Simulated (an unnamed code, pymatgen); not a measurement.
# Powder patterns of BiP with pymatgen

Wanted: positions, intensities and indices of the lines of BiP. A made-up structure: cell and coordinates come from a PBE relaxation of a made-up starting structure.

Library: pymatgen 2026.9.24; kinematic powder X-ray diffraction, neutral independent atoms without anomalous dispersion, Lorentz-polarisation factor of an unpolarised beam without monochromator. For the neutron runs: kinematic powder neutron diffraction, constant wavelength, bound coherent scattering lengths of natural elements, Lorentz factor 1/(sin² θ cos θ), nuclear scattering alone.

## Run 1: Mo Kα1 X-rays, λ = 0.7093 Å

File sample.cif:

```cif
data_sample
_cell_length_a 5.84997
_cell_length_b 5.84997
_cell_length_c 5.84997
_cell_angle_alpha 90.0000
_cell_angle_beta 90.0000
_cell_angle_gamma 90.0000
_space_group_name_H-M_alt 'P 1'
_space_group_IT_number 1
loop_
_space_group_symop_operation_xyz
  'x,y,z'
loop_
_atom_site_label
_atom_site_type_symbol
_atom_site_fract_x
_atom_site_fract_y
_atom_site_fract_z
_atom_site_occupancy
  Bi1 Bi 0.500000 0.000000 0.000000 1
  Bi2 Bi 0.500000 0.500000 0.500000 1
  Bi3 Bi 0.000000 0.000000 0.500000 1
  Bi4 Bi 0.000000 0.500000 0.000000 1
  P1 P 0.000000 0.000000 0.000000 1
  P2 P 0.000000 0.500000 0.500000 1
  P3 P 0.500000 0.000000 0.500000 1
  P4 P 0.500000 0.500000 0.000000 1
```

File run.py:

```python
from pymatgen.analysis.diffraction.xrd import XRDCalculator
from pymatgen.core import Structure

s = Structure.from_file("sample.cif")
print(s.composition.formula, "|", len(s), "sites | density %.3f g/cm^3" % s.density)
calc = XRDCalculator(wavelength="MoKa1", debye_waller_factors={"Bi": 0.41, "P": 0.86})
pat = calc.get_pattern(s, two_theta_range=(2, 70))
from math import pi
print("  2theta        Q        d        I  hkl")
for tt, d, i, hkls in zip(pat.x, pat.d_hkls, pat.y, pat.hkls):
    if i >= 2:
        print(f"{tt:8.3f} {2 * pi / d:8.4f} {d:8.4f} {i:8.2f}  " + " ".join("(" + " ".join(map(str, h["hkl"])) + ")x%d" % h["multiplicity"] for h in hkls))
```

```console
$ python run.py
```

```text
Bi4 P4 | 8 sites | density 7.961 g/cm^3
  2theta        Q        d        I  hkl
  12.055   1.8603   3.3775   100.00  (1 1 1)x8
  13.928   2.1481   2.9250    97.90  (2 0 0)x6
  19.747   3.0379   2.0683    77.59  (2 2 0)x12
  23.199   3.5622   1.7638    57.19  (3 1 1)x24
  24.246   3.7206   1.6887    28.63  (2 2 2)x8
  28.068   4.2962   1.4625    13.74  (4 0 0)x6
  30.645   4.6817   1.3421    24.88  (3 3 1)x24
  31.462   4.8033   1.3081    38.20  (4 2 0)x24
  34.555   5.2618   1.1941    27.99  (4 2 2)x24
  36.723   5.5809   1.1258    18.37  (5 1 1)x24 (3 3 3)x8
  40.112   6.0758   1.0341     8.29  (4 4 0)x12
  42.036   6.3542   0.9888    17.18  (5 3 1)x48
  42.661   6.4443   0.9750    16.47  (6 0 0)x6 (4 4 2)x24
  45.092   6.7929   0.9250    10.64  (6 2 0)x24
  46.849   7.0430   0.8921     5.76  (5 3 3)x24
  47.424   7.1245   0.8819     8.70  (6 2 2)x24
  49.671   7.4413   0.8444     2.40  (4 4 4)x8
  51.309   7.6703   0.8192     8.11  (5 5 1)x24 (7 1 1)x24
  51.847   7.7451   0.8112     6.02  (6 4 0)x24
  53.959   8.0375   0.7817    10.16  (6 4 2)x48
  55.506   8.2500   0.7616     8.89  (5 5 3)x24 (7 3 1)x48
  59.502   8.7915   0.7147     2.24  (7 3 3)x24
  59.989   8.8569   0.7094     6.41  (8 2 0)x24 (6 4 4)x24
  61.917   9.1137   0.6894     4.18  (8 2 2)x24 (6 6 0)x12
  63.339   9.3016   0.6755     4.05  (7 5 1)x48 (5 5 5)x8
  63.810   9.3634   0.6710     2.44  (6 6 2)x24
  65.672   9.6066   0.6540     2.15  (8 4 0)x24
  67.052   9.7851   0.6421     4.13  (7 5 3)x48 (9 1 1)x24
  67.508   9.8439   0.6383     3.82  (8 4 2)x48
```

Run time: 1.3 s on 4 threads of Intel(R) Xeon(R) Platinum 8488C (Sapphire Rapids), with other jobs on the host, peak memory 0.16 GiB.

29 lines are printed; the strongest is 111 at 12.05° (d = 3.377 Å).

## Run 2: neutrons of λ = 2.52 Å

Contents of run.py:

```python
from pymatgen.analysis.diffraction.neutron import NDCalculator
from pymatgen.core import Lattice, Structure

s = Structure.from_spacegroup(
    "Fm-3m", Lattice.cubic(5.84997),
    ["Bi", "P"],
    [[0.5, 0, 0],
     [0, 0, 0]], tol=1e-3)
print(s.composition.formula, "|", len(s), "sites | density %.3f g/cm^3" % s.density)
calc = NDCalculator(wavelength=2.52, debye_waller_factors={"Bi": 0.36, "P": 0.52})
pat = calc.get_pattern(s, two_theta_range=(10, 90))
print("two_theta,d_spacing,intensity,reflections")
for tt, d, i, hkls in zip(pat.x, pat.d_hkls, pat.y, pat.hkls):
    if i < 1:
        continue
    print(f"{tt:.3f},{d:.4f},{i:.2f}," + " ".join("(" + " ".join(map(str, h["hkl"])) + ")x%d" % h["multiplicity"] for h in hkls))
```

```console
$ python run.py
```

```text
Bi4 P4 | 8 sites | density 7.961 g/cm^3
two_theta,d_spacing,intensity,reflections
43.809,3.3775,9.84,(1 1 1)x8
51.033,2.9250,90.06,(2 0 0)x6
75.064,2.0683,100.00,(2 2 0)x12
```

Run time: 1.6 s on 4 threads of Intel(R) Xeon(R) Platinum 8488C (Sapphire Rapids), with other jobs on the host, peak memory 0.16 GiB.

3 lines are printed; the strongest is 220 at 75.06° (d = 2.068 Å).

**Reading.** The cell of run 1 is cubic, Fm-3m. All indices obey h, k, l all odd or all even, so the lattice is face-centred (F). The space group sets no further condition on zones or rows. Absences alone leave F23, Fm-3, F432, F-43m and Fm-3m; intensities must choose among them.

[Logs are printed without paths, hosts, clocks, repeated set-up lines and the standing remarks that a program may print on its own settings, such as how far it seeks lower states.]

[A formula made up here can match a known compound.]
